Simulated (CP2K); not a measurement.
# Core excitations of urea, part 2 of 3

Aim: the absorption lines of gas-phase urea (O K and C K edges), atom by atom, and how they depend on functional, basis and the core-level correction.

CP2K 2026.2; core excitations of urea by linear-response TDDFT with core-valence separation.

So far. Step 2 (Geometry): The optimisation converged. Bond lengths (Å): N1–C2 1.393, C2–N3 1.392, C2–O4 1.232, N–H 1.015. Step 4 (GW2X correction, O K edge): Against PBEh(45%) in aug-cc-pVDZ, the leading line moves by +4.84 eV, to 532.88 eV.

## Step 5: C K edge, PBEh(45%), aug-cc-pVDZ

Level of this step: core excitations by linear-response TDDFT with core-valence separation, all-electron GAPW, PBEh(45%) (CP2K).

One atom of each bonding pattern is excited: C2 (bonded to 2 N and O).

run.inp

```
&GLOBAL
  PROJECT mol
  RUN_TYPE ENERGY
  PRINT_LEVEL LOW
  PREFERRED_DIAG_LIBRARY SCALAPACK
&END GLOBAL
&FORCE_EVAL
  &DFT
    BASIS_SET_FILE_NAME EMSL_BASIS_SETS
    POTENTIAL_FILE_NAME POTENTIAL
    AUTO_BASIS RI_XAS MEDIUM
    CHARGE 0
    &MGRID
      CUTOFF 300
      REL_CUTOFF 50
      NGRIDS 5
    &END MGRID
    &QS
      METHOD GAPW
    &END QS
    &POISSON
      PERIODIC NONE
      PSOLVER WAVELET
    &END POISSON
    &SCF
      SCF_GUESS RESTART
      EPS_SCF 1.0E-07
      MAX_SCF 60
    &END SCF
    &XC
      &XC_FUNCTIONAL
        &HYB_GGA_XC_PBEH
          _BETA 0.45
        &END HYB_GGA_XC_PBEH
      &END XC_FUNCTIONAL
      &HF
        FRACTION 0.45
        &MEMORY
          MAX_MEMORY 3000
        &END MEMORY
      &END HF
    &END XC
    &XAS_TDP
      &DONOR_STATES
        DEFINE_EXCITED BY_INDEX
        ATOM_LIST 2
        STATE_TYPES 1s
        N_SEARCH 4
        LOCALIZE
      &END DONOR_STATES
      TAMM_DANCOFF T
      N_EXCITED 30
      GRID C 150 200
      &KERNEL
        RI_REGION 3
        &XC_FUNCTIONAL
          &HYB_GGA_XC_PBEH
            _BETA 0.45
          &END HYB_GGA_XC_PBEH
        &END XC_FUNCTIONAL
        &EXACT_EXCHANGE
          FRACTION 0.45
        &END EXACT_EXCHANGE
      &END KERNEL
    &END XAS_TDP
    &LOCALIZE
    &END LOCALIZE
  &END DFT
  &SUBSYS
    &CELL
      ABC 12 12 12
      PERIODIC NONE
    &END CELL
    &TOPOLOGY
      &CENTER_COORDINATES
      &END CENTER_COORDINATES
    &END TOPOLOGY
    &COORD
      N     0.960771   -0.175346    0.691949
      C     0.094750    0.455763   -0.197687
      N    -1.053646   -0.271354   -0.496850
      O     0.322920    1.565492   -0.681050
      H     0.968995   -1.190276    0.719904
      H     1.878069    0.257325    0.728868
      H    -1.765462    0.283788   -0.960289
      H    -1.406397   -0.925392    0.195154
    &END COORD
    &KIND N
      BASIS_SET aug-cc-pVDZ
      POTENTIAL ALL
    &END KIND
    &KIND C
      BASIS_SET aug-cc-pVDZ
      POTENTIAL ALL
    &END KIND
    &KIND O
      BASIS_SET aug-cc-pVDZ
      POTENTIAL ALL
    &END KIND
    &KIND H
      BASIS_SET aug-cc-pVDZ
      POTENTIAL ALL
    &END KIND
  &END SUBSYS
&END FORCE_EVAL
```

Run with:

```bash
> OMP_NUM_THREADS=2 cp2k.psmp -i run.inp -o run.out
```

Numbers of over 12 decimals in the logs are rounded to 6 here.

The log of the run:

```text
 [... SCF ...]
 Total energy:                                              -225.069341
 [...]
  # Start of calculations for donor state of type 1s for atom   2 of kind C
    The following localized MO(s) have been associated with the donor state(s)
    based on the overlap with the components of a minimal STO basis:
                                             Spin   MO index     overlap(sum)
                                                1          4          1.00498
    The next best overlap for spin 1 is 0.00000 for MO with index    1
    Mulliken population analysis retricted to the associated MO(s) yields:
                                                  Spin  MO index     charge
                                                     1         4      1.006
    Calculations done:
    First singlet XAS excitation energy (eV):                284.324359
  !===========================================================================!
  !     End of TDDFPT driven X-rays absorption spectroscopy calculations      !
  !===========================================================================!
 ENERGY| Total FORCE_EVAL ( QS ) energy [hartree]           -225.069341
```

Wall time 12 s (2 threads of Arm Neoverse V1, shared host); peak memory 1.3 GiB; 19 s of CPU time.

128 basis functions. The leading line of an atom is its first one with 35 % of the strongest within 2.5 eV of its lowest line over the strength cut. The first lines with a strength over 0.0015, states within 0.01 eV together:

```
                    atom  energy (eV)  states  strength, one atom
C2 (bonded to 2 N and O)       284.32       1              0.0808
                               288.45       1              0.0033
                               289.27       1              0.0021
                               289.64       1              0.0055
                               289.68       1              0.0050
                               290.34       1              0.0041
                               291.00       2              0.0032
```

On this uncorrected scale the thresholds (GW2X ionisation energy less its shift, from the run below) lie at C2 289.7 eV; lines above them are discretised continuum.

Broadened with Gaussians of full width 0.5 eV, alike atoms added (oscillator strength per eV; rows of zeros left out):

| E (eV) | sum |
| --- | --- |
| 283.75 | 0.004 |
| 284.00 | 0.048 |
| 284.25 | 0.142 |
| 284.50 | 0.107 |
| 284.75 | 0.021 |
| 285.00 | 0.001 |
| 287.50 | 0.001 |
| 288.00 | 0.001 |
| 288.25 | 0.004 |
| 288.50 | 0.006 |
| 288.75 | 0.004 |
| 289.00 | 0.003 |
| 289.25 | 0.007 |
| 289.50 | 0.017 |
| 289.75 | 0.018 |
| 290.00 | 0.008 |
| 290.25 | 0.007 |
| 290.50 | 0.006 |
| 290.75 | 0.010 |
| 291.00 | 0.032 |
| 291.25 | 0.039 |
| 291.50 | 0.025 |
| 291.75 | 0.014 |
| 292.00 | 0.004 |
| 292.25 | 0.001 |
| 292.75 | 0.002 |
| 293.00 | 0.010 |
| 293.25 | 0.016 |
| 293.50 | 0.016 |
| 293.75 | 0.032 |
| 294.00 | 0.073 |
| 294.25 | 0.071 |
| 294.50 | 0.034 |
| 294.75 | 0.027 |
| 295.00 | 0.012 |
| 295.25 | 0.002 |
| 295.50 | 0.001 |
| 296.25 | 0.001 |
| 296.50 | 0.001 |
| 297.00 | 0.001 |
| 297.25 | 0.010 |
| 297.50 | 0.029 |
| 297.75 | 0.030 |

## Step 6: GW2X correction, C K edge

Changed: GW2X switched on. The orbitals of the earlier run with this functional and basis are copied in, so most of the SCF is skipped.

run.inp, as its differences from that of step 5:

```diff
@@ -64,2 +64,4 @@
       &END KERNEL
+      &GW2X
+      &END GW2X
     &END XAS_TDP
```

The log of the run:

```text
 [... SCF ...]
 Total energy:                                              -225.069341
 [...]
  # Start of calculations for donor state of type 1s for atom   2 of kind C
    The following localized MO(s) have been associated with the donor state(s)
    based on the overlap with the components of a minimal STO basis:
                                             Spin   MO index     overlap(sum)
                                                1          4          1.00498
[...]
3                        0.005894
      Final GW2X shift for this donor MO (eV):   6.672509
    Calculations done:
    First singlet XAS excitation energy (eV):                290.996867
    Ionization potentials for XPS (GW2X):                    296.355505
  !===========================================================================!
  !     End of TDDFPT driven X-rays absorption spectroscopy calculations      !
  !===========================================================================!
 ENERGY| Total FORCE_EVAL ( QS ) energy [hartree]           -224.017844
```

Run time: 13 s. Hardware: 2 threads; peak memory 1.3 GiB.

The closing ENERGY line (-224.018 Ha) differs from the SCF total energy (-225.069 Ha); it is printed after the GW2X step and isn't used here.

Against PBEh(45%) in aug-cc-pVDZ, the leading line moves by +6.68 eV, to 291.00 eV.

```
atom  GW2X shift (eV)  core ionisation energy (eV)  leading line (eV)  term value (eV)
  C2             6.67                       296.36             291.00             5.36
```

## Step 7: Another functional, O K edge

Changed: functional from PBEh(45%) to PBEh(60%).

run.inp

```
&GLOBAL
  PROJECT mol
  RUN_TYPE ENERGY
  PRINT_LEVEL LOW
  PREFERRED_DIAG_LIBRARY SCALAPACK
&END GLOBAL
&FORCE_EVAL
  &DFT
    BASIS_SET_FILE_NAME EMSL_BASIS_SETS
    POTENTIAL_FILE_NAME POTENTIAL
    AUTO_BASIS RI_XAS MEDIUM
    CHARGE 0
    &MGRID
      CUTOFF 300
      REL_CUTOFF 50
      NGRIDS 5
    &END MGRID
    &QS
      METHOD GAPW
    &END QS
    &POISSON
      PERIODIC NONE
      PSOLVER WAVELET
    &END POISSON
    &SCF
      SCF_GUESS ATOMIC
      EPS_SCF 1.0E-07
      MAX_SCF 60
    &END SCF
    &XC
      &XC_FUNCTIONAL
        &HYB_GGA_XC_PBEH
          _BETA 0.60
        &END HYB_GGA_XC_PBEH
      &END XC_FUNCTIONAL
      &HF
        FRACTION 0.6
        &MEMORY
          MAX_MEMORY 3000
        &END MEMORY
      &END HF
    &END XC
    &XAS_TDP
      &DONOR_STATES
        DEFINE_EXCITED BY_INDEX
        ATOM_LIST 4
        STATE_TYPES 1s
        N_SEARCH 4
        LOCALIZE
      &END DONOR_STATES
      TAMM_DANCOFF T
      N_EXCITED 30
      GRID O 150 200
      &KERNEL
        RI_REGION 3
        &XC_FUNCTIONAL
          &HYB_GGA_XC_PBEH
            _BETA 0.60
          &END HYB_GGA_XC_PBEH
        &END XC_FUNCTIONAL
        &EXACT_EXCHANGE
          FRACTION 0.6
        &END EXACT_EXCHANGE
      &END KERNEL
    &END XAS_TDP
    &LOCALIZE
    &END LOCALIZE
  &END DFT
  &SUBSYS
    &CELL
      ABC 12 12 12
      PERIODIC NONE
    &END CELL
    &TOPOLOGY
      &CENTER_COORDINATES
      &END CENTER_COORDINATES
    &END TOPOLOGY
    &COORD
      N     0.960771   -0.175346    0.691949
      C     0.094750    0.455763   -0.197687
      N    -1.053646   -0.271354   -0.496850
      O     0.322920    1.565492   -0.681050
      H     0.968995   -1.190276    0.719904
      H     1.878069    0.257325    0.728868
      H    -1.765462    0.283788   -0.960289
      H    -1.406397   -0.925392    0.195154
    &END COORD
    &KIND N
      BASIS_SET aug-cc-pVDZ
      POTENTIAL ALL
    &END KIND
    &KIND C
      BASIS_SET aug-cc-pVDZ
      POTENTIAL ALL
    &END KIND
    &KIND O
      BASIS_SET aug-cc-pVDZ
      POTENTIAL ALL
    &END KIND
    &KIND H
      BASIS_SET aug-cc-pVDZ
      POTENTIAL ALL
    &END KIND
  &END SUBSYS
&END FORCE_EVAL
```

The log of the run:

```text
 [... SCF ...]
 Total energy:                                              -225.077044
 [...]
  # Start of calculations for donor state of type 1s for atom   4 of kind O
    The following localized MO(s) have been associated with the donor state(s)
    based on the overlap with the components of a minimal STO basis:
                                             Spin   MO index     overlap(sum)
                                                1          1          0.99705
    The next best overlap for spin 1 is 0.00000 for MO with index    1
    Mulliken population analysis retricted to the associated MO(s) yields:
                                                  Spin  MO index     charge
                                                     1         1      0.997
    Calculations done:
    First singlet XAS excitation energy (eV):                533.903767
  !===========================================================================!
  !     End of TDDFPT driven X-rays absorption spectroscopy calculations      !
  !===========================================================================!
 ENERGY| Total FORCE_EVAL ( QS ) energy [hartree]           -225.077044
```

Wall time 36 s (2 threads); peak memory 1.3 GiB; 61 s of CPU time.

Against PBEh(45%) in aug-cc-pVDZ, the leading line moves by +5.86 eV, to 533.90 eV; the strength of O4's goes from 0.0345 to 0.0398. The next line of O4 over the strength cut lies 4.00 eV higher, against 2.87.

## Step 8: Another functional, C K edge

Changed: functional from PBEh(45%) to PBE.

run.inp, as its differences from that of step 5:

```diff
@@ -25,3 +25,3 @@
     &SCF
-      SCF_GUESS RESTART
+      SCF_GUESS ATOMIC
       EPS_SCF 1.0E-07
@@ -31,12 +31,5 @@
       &XC_FUNCTIONAL
-        &HYB_GGA_XC_PBEH
-          _BETA 0.45
-        &END HYB_GGA_XC_PBEH
+        &PBE
+        &END PBE
       &END XC_FUNCTIONAL
-      &HF
-        FRACTION 0.45
-        &MEMORY
-          MAX_MEMORY 3000
-        &END MEMORY
-      &END HF
     &END XC
@@ -56,9 +49,5 @@
         &XC_FUNCTIONAL
-          &HYB_GGA_XC_PBEH
-            _BETA 0.45
-          &END HYB_GGA_XC_PBEH
+          &PBE
+          &END PBE
         &END XC_FUNCTIONAL
-        &EXACT_EXCHANGE
-          FRACTION 0.45
-        &END EXACT_EXCHANGE
       &END KERNEL
```

The log of the run:

```text
 [... SCF ...]
 Total energy:                                              -225.059121
 [...]
  # Start of calculations for donor state of type 1s for atom   2 of kind C
    The following localized MO(s) have been associated with the donor state(s)
    based on the overlap with the components of a minimal STO basis:
                                             Spin   MO index     overlap(sum)
                                                1          4          1.00815
    The next best overlap for spin 1 is 0.00000 for MO with index    1
    Mulliken population analysis retricted to the associated MO(s) yields:
                                                  Spin  MO index     charge
                                                     1         4      1.010
    Calculations done:
    First singlet XAS excitation energy (eV):                271.594370
  !===========================================================================!
  !     End of TDDFPT driven X-rays absorption spectroscopy calculations      !
  !===========================================================================!
 ENERGY| Total FORCE_EVAL ( QS ) energy [hartree]           -225.059121
```

Run time: 24 s. Hardware: 2 threads; peak memory 0.98 GiB.

For C2 the rule picks another line of the list in the two runs, so no shift is given.

## Step 9: Another basis, O K edge

Changed: basis from aug-cc-pVDZ to 6-31G*.

run.inp

```
&GLOBAL
  PROJECT mol
  RUN_TYPE ENERGY
  PRINT_LEVEL LOW
  PREFERRED_DIAG_LIBRARY SCALAPACK
&END GLOBAL
&FORCE_EVAL
  &DFT
    BASIS_SET_FILE_NAME EMSL_BASIS_SETS
    POTENTIAL_FILE_NAME POTENTIAL
    AUTO_BASIS RI_XAS MEDIUM
    CHARGE 0
    &MGRID
      CUTOFF 300
      REL_CUTOFF 50
      NGRIDS 5
    &END MGRID
    &QS
      METHOD GAPW
    &END QS
    &POISSON
      PERIODIC NONE
      PSOLVER WAVELET
    &END POISSON
    &SCF
      SCF_GUESS ATOMIC
      EPS_SCF 1.0E-07
      MAX_SCF 60
    &END SCF
    &XC
      &XC_FUNCTIONAL
        &HYB_GGA_XC_PBEH
          _BETA 0.45
        &END HYB_GGA_XC_PBEH
      &END XC_FUNCTIONAL
      &HF
        FRACTION 0.45
        &MEMORY
          MAX_MEMORY 3000
        &END MEMORY
      &END HF
    &END XC
    &XAS_TDP
      &DONOR_STATES
        DEFINE_EXCITED BY_INDEX
        ATOM_LIST 4
        STATE_TYPES 1s
        N_SEARCH 4
        LOCALIZE
      &END DONOR_STATES
      TAMM_DANCOFF T
      N_EXCITED 30
      GRID O 150 200
      &KERNEL
        RI_REGION 3
        &XC_FUNCTIONAL
          &HYB_GGA_XC_PBEH
            _BETA 0.45
          &END HYB_GGA_XC_PBEH
        &END XC_FUNCTIONAL
        &EXACT_EXCHANGE
          FRACTION 0.45
        &END EXACT_EXCHANGE
      &END KERNEL
    &END XAS_TDP
    &LOCALIZE
    &END LOCALIZE
  &END DFT
  &SUBSYS
    &CELL
      ABC 12 12 12
      PERIODIC NONE
    &END CELL
    &TOPOLOGY
      &CENTER_COORDINATES
      &END CENTER_COORDINATES
    &END TOPOLOGY
    &COORD
      N     0.960771   -0.175346    0.691949
      C     0.094750    0.455763   -0.197687
      N    -1.053646   -0.271354   -0.496850
      O     0.322920    1.565492   -0.681050
      H     0.968995   -1.190276    0.719904
      H     1.878069    0.257325    0.728868
      H    -1.765462    0.283788   -0.960289
      H    -1.406397   -0.925392    0.195154
    &END COORD
    &KIND N
      BASIS_SET 6-31G*
      POTENTIAL ALL
    &END KIND
    &KIND C
      BASIS_SET 6-31G*
      POTENTIAL ALL
    &END KIND
    &KIND O
      BASIS_SET 6-31G*
      POTENTIAL ALL
    &END KIND
    &KIND H
      BASIS_SET 6-31G*
      POTENTIAL ALL
    &END KIND
  &END SUBSYS
&END FORCE_EVAL
```

The log of the run:

```text
 [... SCF ...]
 Total energy:                                              -225.016257
 [...]
  # Start of calculations for donor state of type 1s for atom   4 of kind O
    The following localized MO(s) have been associated with the donor state(s)
    based on the overlap with the components of a minimal STO basis:
                                             Spin   MO index     overlap(sum)
                                                1          1          0.99816
    The next best overlap for spin 1 is 0.00000 for MO with index    1
    Mulliken population analysis retricted to the associated MO(s) yields:
                                                  Spin  MO index     charge
                                                     1         1      0.999
    Calculations done:
    First singlet XAS excitation energy (eV):                528.095277
  !===========================================================================!
  !     End of TDDFPT driven X-rays absorption spectroscopy calculations      !
  !===========================================================================!
 ENERGY| Total FORCE_EVAL ( QS ) energy [hartree]           -225.016257
```

Wall time 21 s (2 threads); peak memory 1 GiB; 34 s of CPU time.

Against PBEh(45%) in aug-cc-pVDZ, the leading line moves by +0.06 eV, to 528.10 eV. The next line of O4 over the strength cut lies 4.07 eV higher, against 2.87.

```csv
atom,energy (eV),states,"strength, one atom"
O4 (bonded to C),528.10,1,0.0347
,532.17,1,0.0020
,533.41,1,0.0080
,533.48,1,0.0104
```

(Part 2 of 3 ends here.)

[Banner, clock and machine lines of the logs are left out without a mark of their own.]

[Logs are printed without paths, hosts, clocks, repeated set-up lines and the standing remarks that a program may print on its own settings, such as how far it seeks lower states.]

[Hosts, paths, dates, database ids (printed as entryN), source tags and the programs' standing remarks are cut or masked in the printed files.]
